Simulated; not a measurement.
# The stack of blue phosphorene under 2H-MoSSe, shifted by two thirds of the diagonal under a gate, part 2 of 2

Aim: charge, voltage and capacitance of the stack of blue phosphorene under 2H-MoSSe, shifted by two thirds of the diagonal in a field-effect set-up.

Plane-wave DFT, PBE-D3(BJ), built-in PAW (the session's first sound run).

So far. Step 9 (Gated layer, added electrons -15×10¹³ per cm²): Against the uncharged case this takes -10.25 V.

## (12) Relaxing the charged layer, added electrons 15×10¹³ per cm²

The input, input.yaml:

```yaml
crystal:
  lattice:
    - [3.2324322589, 0.0, 0.0]
    - [-1.6162161295, 2.7993684523, 0.0]
    - [0.0, 0.0, 45.4681191922]
  atoms:
    - { symbol: P, position: [0.6666666667, 0.3333333333, 0.4156758699] }
    - { symbol: P, position: [0.3333333333, 0.6666666667, 0.4431216028] }
    - { symbol: Se, position: [0.0, 0.0, 0.5132508501] }
    - { symbol: Mo, position: [0.6666666667, 0.3333333333, 0.5506881662] }
    - { symbol: S, position: [0.0, 0.0, 0.5843241301] }
  periodic: [true, true, false]
  symmetry: { detect: true }
total_charge: -0.135732
kpoints:
  mp_grid: { grid: [18, 18, 1] }
hamiltonian:
  xc: pbe
  dispersion: d3bj
scf:
  occupations: { method: fermi_dirac, width: 0.05 }
  convergence: { dr2_threshold: 1.0e-09 }
relax:
  f_tol: 0.003
  max_steps: 50
  constraints: [{ site: 2, fix: z }]
external_charges:
  - { charge: 0, barrier: 10, axis: 3, height: 29.568, sigma: 0.25 }
  - { charge: 0.135732, axis: 3, height: 31.068, sigma: 0.5 }
output:
  write_potential: true
  write_density: true
  volumetric_format: npy
```

Launch:

```
> dft run input.yaml --threads 8 --pin off --max-ram 12288MiB --backend cpu --events-out ev --progress --plain --runs-dir out
```

The job ended after 29 s (8 threads of Arm Neoverse V1, shared host; peak memory 1.1 GiB).

Step by step:

| step | energy less that of the first step (eV) | largest force component (eV/Å) |
| --- | --- | --- |
| 1 | 0.0000 | 0.2250 |
| 2 | -0.0020 | 0.1207 |
| 3 | -0.0030 | 0.0059 |
| 4 | -0.0030 | 0.0014 |

Forces are held to the 6 operations that the run works with; a distortion that breaks them can't arise in this run.

The atoms that moved most (Å):

| atom | dx | dy | dz | length |
| --- | --- | --- | --- | --- |
| P1 | 0.000 | 0.000 | 0.073 | 0.073 |
| P2 | 0.000 | 0.000 | 0.066 | 0.066 |
| Mo4 | 0.000 | 0.000 | 0.017 | 0.017 |
| S5 | 0.000 | 0.000 | 0.017 | 0.017 |

Final coordinates:

```
P Se Mo S
1.0
     3.23243    0.00000    0.00000
    -1.61622    2.79937    0.00000
     0.00000    0.00000   45.46812
P Se Mo S
2 1 1 1
Cartesian
  1.6162 0.9331 18.9726
  0.0000 1.8662 20.2138
  0.0000 0.0000 23.3366
  1.6162 0.9331 25.0561
  0.0000 0.0000 26.5847
```

Numbers from this step:

```yaml
energy_at_zero_smearing: -12842.4442 eV
potential_beyond_the_upper_barrier_and_gate_less_the_barrier_from_the_fermi_level: -4.955 eV
```

The relaxation took 4 steps and lowered the energy by 0.0030 eV; the largest force on the free atoms ends at 0.0014 eV/Å.

## (13) The same run with other settings: scf.mixing.preconditioner = "kerker"

A run with a changed input: it repeats the earlier run at 3 × 10¹³ added electrons per cm² with scf.mixing.preconditioner to kerker.

input.yaml, the sections that differ from step 12:

```yaml
total_charge: -0.027146
kpoints:
  mp_grid: { grid: [66, 66, 1] }
scf:
  occupations: { method: fermi_dirac, width: 0.05 }
  convergence: { dr2_threshold: 1.0e-10 }
  mixing: { preconditioner: kerker }
output:
  forces: true
  eigenvalues: true
  write_potential: true
  write_density: true
  volumetric_format: npy
external_charges:
  - { charge: 0, barrier: 10, axis: 3, height: 29.568, sigma: 0.25 }
  - { charge: 0.027146, axis: 3, height: 31.068, sigma: 0.5 }
# crystal, hamiltonian: as in step 12
# relax: removed
```

Elapsed: 4.1 min, on 8 threads; peak memory 3.5 GiB.

This step gave:

| Quantity | Value |
| --- | --- |
| energy at zero smearing | -12842.5386 eV |
| potential beyond the upper barrier and gate, less the barrier, from the Fermi level | 2.647 eV |

Force by atom:

| atom | x (eV/Å) | y (eV/Å) | z (eV/Å) | size |
| --- | --- | --- | --- | --- |
| P1 | 0.0000 | 0.0000 | 0.0596 | 0.0596 |
| P2 | 0.0000 | 0.0000 | -0.0566 | 0.0566 |
| Se3 | 0.0000 | 0.0000 | -0.0318 | 0.0318 |
| Mo4 | 0.0000 | 0.0000 | 0.0475 | 0.0475 |
| S5 | 0.0000 | 0.0000 | -0.0355 | 0.0355 |

| quantity | this run | earlier run | difference |
| --- | --- | --- | --- |
| potential beyond the upper barrier and gate, less the barrier, from the Fermi level (eV) | 2.647 | 2.673 | -0.025 |

It moves by -0.0254 eV.

## (14) Varying the input: hamiltonian.hubbard and basis.ecutwfc = "500 eV"

This step: plane-wave DFT, PBE-D3(BJ), built-in PAW, but for the change named below.

Another changed input: it repeats the earlier run at 3 × 10¹³ added electrons per cm² with hamiltonian.hubbard to sites: [species: Mo, l: d, u_eff: 2.0], double_counting: fll and basis.ecutwfc to 500 eV.

input.yaml, as its differences from that of step 13:

```diff
@@ -19,2 +19,3 @@
   dispersion: d3bj
+  hubbard: { sites: [{ species: Mo, l: d, u_eff: 2.0 }], double_counting: fll }
 scf:
@@ -22,3 +23,2 @@
   convergence: { dr2_threshold: 1.0e-10 }
-  mixing: { preconditioner: kerker }
 output:
@@ -32 +32,3 @@
   - { charge: 0.027146, axis: 3, height: 31.068, sigma: 0.5 }
+basis:
+  ecutwfc: "500 eV"
```

Run time: 3.1 min. Hardware: 8 threads; peak memory 6.7 GiB; 25 min of CPU time.

Numbers from this step:

* energy at zero smearing: -12840.0614 eV
* potential beyond the upper barrier and gate, less the barrier, from the Fermi level: 2.709 eV

Force by atom:

| atom | x (eV/Å) | y (eV/Å) | z (eV/Å) | size |
| --- | --- | --- | --- | --- |
| P1 | 0.0000 | 0.0000 | 0.0579 | 0.0579 |
| P2 | 0.0000 | 0.0000 | -0.0533 | 0.0533 |
| Se3 | 0.0000 | 0.0000 | -0.0144 | 0.0144 |
| Mo4 | 0.0000 | 0.0000 | 0.0334 | 0.0334 |
| S5 | 0.0000 | 0.0000 | -0.0404 | 0.0404 |

| quantity | this run | earlier run | difference |
| --- | --- | --- | --- |
| potential beyond the upper barrier and gate, less the barrier, from the Fermi level (eV) | 2.709 | 2.673 | 0.036 |

It moves by +0.036 eV.

## (15) Results

```yaml
gap_with_uncharged_gates: 0.951 eV
gate_voltage_at_15x1e13_holes_per_cm2: -10.25 V
gate_voltage_at_15x1e13_electrons_per_cm2: +10.38 V
total_capacitance_near_11p5x1e13_holes_per_cm2: 2.43 µF/cm²
```

What this shows: Putting 15×10¹³ holes per cm² on the layer takes -10.25 V on the gate; how far the Fermi level moves against the bands is taken for single layers without spin and with an even electron count alone. Between the first holes and the first electrons the voltage runs over 5.07 V: the drop across the plates for that charge, plus the way of the Fermi level through the region of the 0.95 eV gap. The zero of the voltage lies where the smearing puts the uncharged Fermi level. Plates 4.5 Å apart would give 1.97 µF/cm² in vacuum; the computed total runs from 1.8 to 2.62 µF/cm². A value over that of the plates means that the screening charge has its centre outside the outer atoms; a low density of states works the other way. Few carriers sample few k-points, so the slopes at the lowest densities depend on the mesh and on the temperature. The gates are charged sheets behind model barriers, not atoms. Spin-orbit coupling is left out, which matters for the bands of elements this heavy.

[Logs are printed without paths, hosts, clocks, repeated set-up lines and the standing remarks that a program may print on its own settings, such as how far it seeks lower states.]

[Hosts, paths, dates, database ids (printed as entryN), source tags and the programs' standing remarks are cut or masked in the printed files.]

[Maps of the electrostatic potential energy from the program leave out the sawtooth potential of an applied field or a dipole correction, so their vacuum need not be flat; planar profiles and work functions include it.]
